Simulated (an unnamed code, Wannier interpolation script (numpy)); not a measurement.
# honeycomb sheet of SnPb: spin Hall conductivity from Wannier functions

How well does honeycomb sheet of SnPb turn a charge current into a spin current?

Main program and level: unnamed code; PBE, plane waves, spinors with spin–orbit coupling; Wannier interpolation.

This is a report of a sequence of runs, with most program output left out.

## (1) The structure

The cell holds 2 atoms: 1 Sn and 1 Pb. Its edges and angles: a = 4.826 Å, b = 4.826 Å, c = 13.600 Å, α = 90.0°, β = 90.0°, γ = 120.0°. own sheet built from covalent radii, 13 A of vacuum; start for a relaxation. Vacuum lies along c.

 

## (2) Coarse relaxation

The built sheet is only a guess, so atoms and in-plane cell are relaxed first, cheaply: no spin–orbit coupling and a coarse mesh. The height of the cell is held.

The input, input.yaml:

```yaml
crystal:
  lattice:
    - [4.825712, 0.0, 0.0]
    - [-2.412856, 4.17919, 0.0]
    - [0.0, 0.0, 13.6]
  atoms:
    - { symbol: Sn, position: [0.33333333, 0.66666667, 0.52205882] }
    - { symbol: Pb, position: [0.66666667, 0.33333333, 0.47794118] }
kpoints:
  mp_grid: { grid: [4, 4, 1] }
scf:
  occupations: { method: fermi_dirac, width: 0.05 }
  max_iter: 100
hamiltonian:
  xc: pbe
relax:
  adjacent_minimum: "off"
  f_tol: 0.05
  max_steps: 40
  cell: { fix: [c, alpha, beta] }
```

Launch:

```bash
dft run input.yaml --threads 4 --pin off --max-ram 10240MiB --backend cpu --events-out ev --progress --plain --runs-dir out
```

Run time: 18 s. Hardware: 4 threads of Intel Xeon at 2.50GHz (Skylake/Cascade Lake), shared host; peak memory 0.53 GiB.

The steps of the relaxation:

| step | energy less that of the first step (eV) | largest force component (eV/Å) | pressure (GPa) | volume (Å³) |
| --- | --- | --- | --- | --- |
| 1 | 0.0000 | 0.5743 | 0.51 | 274.28 |
| 2 | -0.0657 | 0.3830 | -0.18 | 276.53 |
| 3 | -0.0899 | 0.0806 | 0.04 | 278.04 |
| 4 | -0.0911 | 0.0023 | 0.00 | 277.79 |
| 5* | -0.0912 | 0.0023 | 0.00 | 277.79 |

Relaxation steps marked * repeat the geometry before them on a plane-wave basis chosen anew for their cell, so energy and pressure can jump there.

The run keeps the 6 symmetry operations that it works with, so distortions that break them were not tested.

| cell as run | before | after | change |
| --- | --- | --- | --- |
| a (Å) | 4.826 | 4.857 | +0.6 % |
| b (Å) | 4.826 | 4.857 | +0.6 % |

The atoms that moved most (Å, along periodic axes as changes of fractional coordinates times the final cell, across vacuum about the mean position):

| atom | dx | dy | dz | length |
| --- | --- | --- | --- | --- |
| Sn1 | 0.000 | 0.000 | 0.126 | 0.126 |
| Pb2 | 0.000 | 0.000 | -0.126 | 0.126 |

Final coordinates:

```cif
data_structure
_symmetry_space_group_name_H-M 'P 1'
_symmetry_Int_Tables_number 1
_cell_length_a 4.8565
_cell_length_b 4.8565
_cell_length_c 13.6000
_cell_angle_alpha 90.000
_cell_angle_beta 90.000
_cell_angle_gamma 120.000
_cell_volume 277.79
loop_
_atom_site_label
_atom_site_type_symbol
_atom_site_fract_x
_atom_site_fract_y
_atom_site_fract_z
_atom_site_occupancy
Sn1 Sn 0.33333 0.66667 0.53136 1
Pb2 Pb 0.66667 0.33333 0.46864 1
```

## (3) Relaxation

A finer mesh and a tighter force limit carry the relaxation on; a new start also renews the basis for the changed cell.

The input, input.yaml:

```yaml
crystal:
  lattice:
    - [4.8565432671, 0.0, 0.0]
    - [-2.4282716335, 4.2058898439, 0.0]
    - [0.0, 0.0, 13.6]
  atoms:
    - { symbol: Sn, position: [0.3333333333, 0.6666666667, 0.5313552167] }
    - { symbol: Pb, position: [0.6666666667, 0.3333333333, 0.4686447833] }
kpoints:
  mp_grid: { grid: [6, 6, 1] }
scf:
  occupations: { method: fermi_dirac, width: 0.05 }
  max_iter: 100
hamiltonian:
  xc: pbe
relax:
  adjacent_minimum: "off"
  f_tol: 0.01
  max_steps: 60
  cell: { fix: [c, alpha, beta] }
```

The job ended after 24 s (4 threads; peak memory 0.54 GiB).

The steps of the relaxation:

| step | energy less that of the first step (eV) | largest force component (eV/Å) | pressure (GPa) | volume (Å³) |
| --- | --- | --- | --- | --- |
| 1 | 0.0000 | 0.0544 | -0.06 | 277.79 |
| 2 | -0.0001 | 0.0519 | 0.01 | 277.59 |
| 3 | -0.0007 | 0.0008 | -0.01 | 277.23 |
| 4* | -0.0007 | 0.0008 | -0.01 | 277.23 |

Relaxation steps marked * repeat the geometry before them on a plane-wave basis chosen anew for their cell, so energy and pressure can jump there.

The run keeps the 6 symmetry operations that it works with, so distortions that break them were not tested.

| cell as run | before | after | change |
| --- | --- | --- | --- |
| a (Å) | 4.857 | 4.852 | -0.1 % |
| b (Å) | 4.857 | 4.852 | -0.1 % |

Final coordinates:

```xyz
2
Lattice="4.8516 0.0000 0.0000 -2.4258 4.2016 0.0000 0.0000 0.0000 13.6000" Properties=species:S:1:pos:R:3
Sn    0.0000    2.8011    7.2170
Pb    2.4258    1.4005    6.3830
```

## (4) Self-consistent run

Without spin–orbit coupling the spin Hall conductivity of a non-magnetic crystal vanishes, so the run uses two-component states. It also sets the energy scale for the windows of the Wannier step. A path through the zone is solved too, as a test for the model.

The input, input.yaml:

```yaml
crystal:
  lattice:
    - [4.8516284563, 0.0, 0.0]
    - [-2.4258142281, 4.2016334929, 0.0]
    - [0.0, 0.0, 13.6]
  atoms:
    - { symbol: Sn, position: [0.3333333333, 0.6666666667, 0.5306635397] }
    - { symbol: Pb, position: [0.6666666667, 0.3333333333, 0.4693364603] }
kpoints:
  mp_grid: { grid: [5, 5, 1] }
  band_path:
    path:
      - [0.0, 0.0, 0.0]
      - [0.5, 0.0, 0.0]
      - [0.3333333333, 0.3333333333, 0.0]
      - [0.0, 0.0, 0.0]
    npoints: 15
scf:
  occupations: { method: fermi_dirac, width: 0.05 }
  n_extra_bands: 10
  max_iter: 120
hamiltonian:
  xc: pbe
magnetization:
  noncollinear: true
  spin_orbit: true
output:
  write_bands: true
  eigenvalues: true
checkpoint:
  write: ck
```

It took 49 s on 4 threads; peak memory 1.1 GiB; 1.7 min of CPU time.

This step gave:

| Property | Result |
| --- | --- |
| Fermi energy | -1.112 eV |
| gap, the smaller of mesh and path | 0.021 eV |

The run, held to time reversal, converged; its Fermi energy lies at -1.11 eV on this program's zero.

## (5) Topological invariants

The run restarts from the converged density, follows the filled states over planes of the zone, and reads parities where the symmetry of the state allows it.

input.yaml, the sections that differ from step 4:

```yaml
kpoints:
  mp_grid: { grid: [5, 5, 1] }
checkpoint:
  read: ck
output:
  topological_invariants: true
# crystal, scf, hamiltonian, magnetization: as in step 4
```

It took 54 s on 4 threads; peak memory 1.6 GiB; 96 s of CPU time.

Planes of the zone:

| normal | place | result |
| --- | --- | --- |
| b3 | centre | ν = 0 |

The Z₂ index is 0: no edge states are protected by time reversal.

## (6) The Wannier set

The dense sums are done on a tight-binding model made from this coarse mesh. The frozen window covers the Fermi energy, where the model has to be best; the outer window reaches high to give the trial orbitals states to project on.

Trial orbitals: Sn 5s, Sn 5p, Pb 6s and Pb 6p (16 spinor functions). The windows are counted from -1.00 eV, midway between the highest filled and the lowest empty state of the run before: outer to 10.2 eV above it, frozen to 3.0 eV.

Edit input.yaml of step 5 so:

```diff
@@ -22,2 +22,10 @@
 output:
-  topological_invariants: true
+  wannier:
+    kmesh: [3, 3, 1]
+    projections:
+      - { species: Sn, l: s, shell: 5 }
+      - { species: Sn, l: p, shell: 5 }
+      - { species: Pb, l: s, shell: 6 }
+      - { species: Pb, l: p, shell: 6 }
+    seedname: w
+    disentanglement: { window: [-10.88, 9.16], frozen_window: [-10.88, 2.01] }
```

Run time: 54 s. Hardware: 4 threads; peak memory 1.1 GiB.

The run warns that some states missed the solver's threshold; the test on the path below shows whether that reached the model.

The run wrote the overlaps, projections and energies for the next step.

## (7) Berry-phase sums

The spin Berry curvature peaks sharply where spin–orbit coupling splits states near the Fermi energy, so the sum is repeated on finer meshes, and a temperature smooths the occupation step.

A script picks the subspace from the projections, lowers the spread by a short descent, and takes spin and orbital operators from the orthonormalised projections. Pairs of states closer than 0.02 eV are damped in the spin and orbital sums (the key broadening serves the optics alone). Meshes are rounded to multiples of the Wannier mesh, and the results are averaged over the point group, which imposes its zeros and equalities. The tops of the windows are set anew from the energies on the Wannier mesh. The cell holds 13.6 Å along the normal, vacuum included. Logs give S/cm of that cell; tables and results give the sheet's conductance, and components with a current or field along the normal have no meaning.

The input, berry.in:

```
seed = w
model = projections
fermi_energy = -0.99636
temperature = 100
threads = 4
meshes = 39 39 1  84 84 1  126 126 1
reduce_mesh = true
outer_window = -10.88 8.95
frozen_window = -10.88 2.01
subspace_iterations = 15
spread_steps = 150
start = atomic
broadening = 0.1
plane = -0.5 -0.5 -0.0  1 0 0  0 1 0
plane_points = 61
bands_file = bands.tsv
path = 0 0 0  0.5 -0 -0  0.33333333 0.33333333 -0  0 0 0
check_window = 1.51
```

Launch:

```bash
python berry.py berry.in
```

The job ended after 7.2 s (4 threads; peak memory 0.08 GiB).

The model misses the run's bands near the Fermi energy by more than 50 meV r.m.s. or 400 meV, so its sums are not taken as properties.

This step gave:

```yaml
least_singular_value_of_the_projections: 0.3841
miss_along_the_path_near_the_fermi_energy_r_m_s: 0.06372 eV
miss_along_the_path_near_the_fermi_energy_largest: 0.3280 eV
```

## (8) Results

- Hall conductivities: none obtained

What this shows: No Hall value is taken from this chain: the model missed its limits, as told above.

[Logs and program files are shortened in this print: banners, set-up blocks, solver, clock and traceback lines can be left out without a mark of their own.]

[Logs are printed without paths, hosts, clocks, repeated set-up lines and the standing remarks that a program may print on its own settings, such as how far it seeks lower states.]

[Hosts, paths, dates, database ids (printed as entryN), source tags and the programs' standing remarks are cut or masked in the printed files.]

[Where a cell is said to come from a database of computed structures, the database is the Materials Project.]

[Lattice constants of own cells that a recipe calls measured were typed without a cited source.]
